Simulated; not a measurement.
# Static equation of state of random wurtzite alloy of AlN and GaN (72 atoms)

The cell holds 72 atoms: 27 Ga, 36 N and 9 Al. Its edges and angles: a = 9.608 Å, b = 9.609 Å, c = 10.339 Å, α = 90.0°, β = 90.0°, γ = 120.0°. It derives from AlN (wurtzite) and GaN, repeated 3×3×2. The starting structure: Wurtzite AlN, 3 x 3 x 2 conventional cells, 27 of 36 Al sites given to Ga at random (x = 0.750), lattice by Vegard's rule (a = 3.17 Å, c = 5.134 Å); not relaxed, displaced by a Gaussian of 0.02 Å.

Calculated with an electronic-structure code: Kohn-Sham DFT, PBE, PAW (set soft_2), plane waves; cutoff 420 eV, Γ point, gaussian smearing of 0.05 eV. Cell and atoms were relaxed first, to V0 = 11.481 Å³ an atom at a residual P0 = 0.001 GPa. The cell was then scaled evenly, and the atoms were relaxed at each volume.

| volume (Å³/atom) | pressure (GPa) |
| --- | --- |
| 10.333 | 23.55 |
| 10.792 | ? |
| 11.137 | 5.829 |
| 11.826 | -4.965 |
| 12.170 | -9.192 |

**Question.** Fit the third-order Birch–Murnaghan equation to the rows given and interpolate to the withheld row.

**Working.**

Take the Eulerian strain f = ½[(V0/V)^(2/3) − 1] and the normalised pressure F = (P − P0) / [3f(1 + 2f)^(5/2)]. The third-order Birch–Murnaghan equation is then the line F = B0 + (3/2)B0(B′ − 4) f, so u = f and v = F.

```
      u = f  v = F (GPa)
  0.0363826      181.045
  0.0102568      180.045
-0.00975663      178.220
 -0.0190506      177.252
```

With n = 4: mean u = 0.00445804, mean v = 179.141, Σ(u − ū)² = 0.0018075, Σ(u − ū)(v − v̄) = 0.12353. Slope b = 0.12353 / 0.0018075 = 68.342; intercept a = v̄ − b ū = 178.84.

So B0 = a = 179 GPa and B′ = 4 + 2b/(3a) = 4.25. At the withheld volume f = 0.02106, F = a + b f = 180.3 GPa, and P = P0 + 3f(1 + 2f)^(5/2) F.

Prediction at 10.792: 12.63 GPa. The run gave 12.65 GPa, so the fit is low by 0.026 GPa (0.20 % of the value).

B′ = 4.3 lies in the range of 3 to 6 that is common for dense crystals. Among the rows given, the largest miss of the fit is at 10.333, by 0.036 GPa (0.11 % of the range of the table).

Limits: Static cells at zero temperature; the cell shape is held. The program notes that the SCF threshold of these relaxations is loose for the stress. Only the Γ point is sampled, in a cell whose shortest periodic width is 8 Å.

Wall times in the study that this comes from, which may hold more runs than are used here (PBE, AlGa3N4, 72 atoms, k-mesh 1×1×1, cutoff 420 eV), all on 4 threads of Arm Neoverse V1, shared host:

| run | runs | wall time |
| --- | --- | --- |
| SCF and DOS | 1 | 14 s |
| relaxation of atoms | 5 | 18 to 27 s each |

[Logs are printed without paths, hosts, clocks, repeated set-up lines and the standing remarks that a program may print on its own settings, such as how far it seeks lower states.]

[Hosts, paths, dates, database ids (printed as entryN), source tags and the programs' standing remarks are cut or masked in the printed files.]
